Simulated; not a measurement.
# Thickness series of a TaN/AlN/TaC junction, part 6 of 6

Aim: the conductance of TaN/AlN/TaC junctions as the barrier thickens. The lower electrode is TaN rock salt(111), the upper one TaC rock salt(111); the barrier is AlN wurtzite(0001) (whole bilayers). In the first transport cell, after relaxation, the nearest pair of electrode and barrier is N–Al at 2.54 Å, at a slant, at the lower face and Ta–N at 2.11 Å, along the normal, at the upper one. All share a net of side 3.125 Å, which strains the lower electrode by +0.0 %, the upper one by -1.4 % and the barrier by -0.2 %, against typed lattice constants near PBE's. The first steps treat the bulk electrodes alone.

PBE DFT, plane waves, PAW files (the session's first sound run).

So far, transmission at the Fermi level (a spin, zone mean): step 5 (transmission over a wide range of energy) 1.0e-4; step 6 (conductance, atomic planes in the barrier 4, gap between the electrodes 7.03 Å) 0.0230; step 7 (conductance on a fine mesh, 38 atoms) 1.4e-4; step 9 (conductance, atomic planes in the barrier 16, gap between the electrodes 22.03 Å) 9.9e-8.

### Step 13. The same cell, other settings, 34 atoms

This step: PBE DFT, plane waves, PAW files; ballistic transmission by layer matching between semi-infinite leads; changed: output.transmission.leads = null, output.transmission.temperature = 600.0.

System of this step: TaN/AlN/TaC. The cell holds 34 atoms: 10 N, 15 Ta, 2 Al and 7 C. Its edges and angles: a = 3.125 Å, b = 3.125 Å, c = 56.796 Å, α = 90.0°, β = 90.0°, γ = 120.0°. Regions: left electrode, 15 atoms (8 N and 7 Ta); barrier, 4 atoms (2 N and 2 Al); right electrode, 15 atoms (8 Ta and 7 C). Vacuum lies along c.

This run repeats an earlier one, its twin (the conductance run, 4 atomic planes between the electrodes), with two settings changed (output.transmission.leads, output.transmission.temperature; files written aside). It is meant to test whether the program finds a usable lead, or takes the one named and how the leads' temperature enters. Where the input is shown as a difference, that is against the step before, not the twin.

input.yaml

```yaml
crystal:
  lattice:
    - [3.125, 0.0, 0.0]
    - [-1.5625, 2.7063293868, 0.0]
    - [0.0, 0.0, 56.7962447633]
  atoms:
    - { symbol: "N", position: [0.66666667, 0.33333333, 0.1232475849] }
    - { symbol: Ta, position: [0.0, 0.0, 0.1456620165] }
    - { symbol: "N", position: [0.33333333, 0.66666667, 0.1680764481] }
    - { symbol: Ta, position: [0.66666667, 0.33333333, 0.1904908796] }
    - { symbol: "N", position: [0.0, 0.0, 0.2129053112] }
    - { symbol: Ta, position: [0.33333333, 0.66666667, 0.2353197427] }
    - { symbol: "N", position: [0.66666667, 0.33333333, 0.2577341743] }
    - { symbol: Ta, position: [0.0, 0.0, 0.2801486059] }
    - { symbol: "N", position: [0.33333333, 0.66666667, 0.3025630374] }
    - { symbol: Ta, position: [0.66666667, 0.33333333, 0.324977469] }
    - { symbol: "N", position: [0.0, 0.0, 0.3473919006] }
    - { symbol: Ta, position: [0.33333333, 0.66666667, 0.3698063321] }
    - { symbol: "N", position: [0.66666667, 0.33333333, 0.3922207637] }
    - { symbol: Ta, position: [0.0, 0.0, 0.4146351952] }
    - { symbol: "N", position: [0.33333333, 0.66666667, 0.435268418] }
    - { symbol: "N", position: [0.66666667, 0.33333333, 0.4774348123] }
    - { symbol: Al, position: [0.0, 0.0, 0.4666266576] }
    - { symbol: "N", position: [0.0, 0.0, 0.521760812] }
    - { symbol: Al, position: [0.66666667, 0.33333333, 0.5115660307] }
    - { symbol: Ta, position: [0.0, 0.0, 0.5589692428] }
    - { symbol: C, position: [0.33333333, 0.66666667, 0.5783378637] }
    - { symbol: Ta, position: [0.66666667, 0.33333333, 0.6012928292] }
    - { symbol: C, position: [0.0, 0.0, 0.6242477947] }
    - { symbol: Ta, position: [0.33333333, 0.66666667, 0.6472027601] }
    - { symbol: C, position: [0.66666667, 0.33333333, 0.6701577256] }
    - { symbol: Ta, position: [0.0, 0.0, 0.6931126911] }
    - { symbol: C, position: [0.33333333, 0.66666667, 0.7160676566] }
    - { symbol: Ta, position: [0.66666667, 0.33333333, 0.7390226221] }
    - { symbol: C, position: [0.0, 0.0, 0.7619775876] }
    - { symbol: Ta, position: [0.33333333, 0.66666667, 0.7849325531] }
    - { symbol: C, position: [0.66666667, 0.33333333, 0.8078875186] }
    - { symbol: Ta, position: [0.0, 0.0, 0.8308424841] }
    - { symbol: C, position: [0.33333333, 0.66666667, 0.8537974496] }
    - { symbol: Ta, position: [0.66666667, 0.33333333, 0.8767524151] }
kpoints:
  mp_grid: { grid: [12, 12, 1] }
scf:
  occupations: { method: fermi_dirac, width: 0.1 }
  max_iter: 150
hamiltonian:
  xc: pbe
output:
  transmission:
    kmesh: [30, 30]
    e_range: [-0.26, 0.27]
    de: 0.0375
    temperature: 600.0
```

Command:

```console
dft run input.yaml --threads 4 --pin off --max-ram 12288MiB --backend cpu --events-out ev --progress --plain --runs-dir out
```

Numbers of over 12 decimals in the logs are rounded to 6 here.

What it wrote:

```text
[...]
Crystal: 34 atoms, lattice volume = 480.342 Å³
Basis set: ecut = 420 eV, 9333 PW (Γ)
Bands: 174, of which v1, the nominal top of the filled ones, is band 140 counted from 1 (139 counted from 0)
Symmetry: 6 space group operations
[...]
k-points: 19 of 144 (time reversal used)
[...]
SCF iter   1: F=—  HF=-155679.945220 eV  |F-HF|=—  |Δ(HF+E_count)|=         —  Δρ=1.56e-2  dr2=1.65e2  ethr=1.77e-3  ⟨swp⟩=7.6  Hψ=15582  notcnv=0  defer=2
[...]
SCF iter  10: F=-155679.039090 eV  HF=-155679.039090 eV  |F-HF|=2.79e-8  |Δ(HF+E_count)|=   1.62e-8  Δρ=1.87e-6  dr2=3.81e-8  ethr=3.58e-11  ⟨swp⟩=13.6  Hψ=11745  notcnv=0
SCF 1 converged in 10 iterations: F = -155679.039090 eV  dr2 = 3.81e-8
[...]
transmission: 1114 of 11102 steps passed
transmission: 2224 of 11102 steps passed
[...]
transmission: 11102 of 11102 steps passed
SCF converged after 10 iterations
Free energy (F): -155679.039090 eV
[...]
Internal energy: -155678.637297 eV  (E = F + TS)
E sigma→0 (E₀):  -155678.838194 eV
Entropy (-TS):   -0.401793 eV (-11.817 meV/atom)
Fermi energy:    13.382318 eV
[...]
--- Band table (eV; the first three rows and the last of 19) ---
  k-point 0: bands = [... 136 lower, 12.3001, 12.6426, 12.6842, 12.6842, 12.8083, 12.8549, 12.8549, 13.2418, ... 30 higher]
  k-point 1: bands = [... 136 lower, 12.4873, 12.5221, 12.5534, 12.7587, 12.9160, 12.9507, 12.9724, 13.0811, ... 30 higher]
  k-point 2: bands = [... 136 lower, 12.5475, 12.7884, 12.8097, 13.0475, 13.0509, 13.0969, 13.2222, 13.3909, ... 30 higher]
  k-point 18: bands = [... 136 lower, 13.3195, 13.3601, 13.8395, 13.9973, 14.0268, 14.1789, 14.2438, 14.3204, ... 30 higher]
--- Transmission ---
  basis      : 73 plane waves across, 86 finite elements along
  points     : 91, standing for a mesh of 30 x 30
[...]
channels       : 1.846667e0 a spin
[...]
slowest decay  : 0.0237 /Å at (0.3333, 0.3333)
[...]
channels       : 1.233333e0 a spin
[...]
slowest decay  : 0.1308 /Å at (0.3333, 0.3000)
  junction   : crystal 0 to crystal 1, 15.79 to 39.24 Å
    transmission   : 2.297673e-2 a spin
[...]
junction   : crystal 0 to crystal 0, 15.79 to 70.04 Å
    transmission   : 6.644904e-15 a spin
[...]
junction   : crystal 1 to crystal 0, 41.85 to 70.04 Å
    transmission   : 1.929598e-12 a spin
[...]
junction   : crystal 1 to crystal 1, 41.85 to 96.04 Å
    transmission   : 1.516261e-15 a spin
[...]
```

Wall time 4.3 min (4 threads of Arm Neoverse V1, shared host); peak memory 2.5 GiB.

This number moved little. The transmission at the Fermi level, both spins, is 0.0460 against 0.0460 in the twin: no change within 1 %, at 1.3 times the CPU time.

### Step 14. Outcome

- 1/G at 7.03 Å gap: 0.0492 Ω um²
- 1/G at 22.0 Å gap: 11413 Ω um²
- decay constant β: 0.81 Å⁻¹

**Reading.** A fit of ln G against d gives β = 0.81 Å⁻¹, and step by step the slopes are 1.02, 0.65 and 0.81 Å⁻¹. They differ by more than a fifth, so the fit is an average; how much of this is a real bend and how much error of the runs wasn't traced. At the Fermi level the layers of the barrier in the wide-window run (8 planes) hold from 0.0029 to 0.11 states an eV and atom. The program's largest error estimate on these conductances is 154 %, from the leads' potential steps, in the run that gave 8.8e7 S/m², so that value may be off by a large factor, and what is derived from it shares the doubt. In 4 of these 4 runs a lead's potential steps by more than 25 meV, which the program flags as too much. No spin-orbit coupling, phonons, disorder or image charges enter; the interfaces are ordered, one cell wide and lattice-matched by strain. Semilocal gaps are too small, which can bring a band edge of the barrier nearer to the Fermi level than it is.

[Logs are printed without paths, hosts, clocks, repeated set-up lines and the standing remarks that a program may print on its own settings, such as how far it seeks lower states.]

[Hosts, paths, dates, database ids (printed as entryN), source tags and the programs' standing remarks are cut or masked in the printed files.]
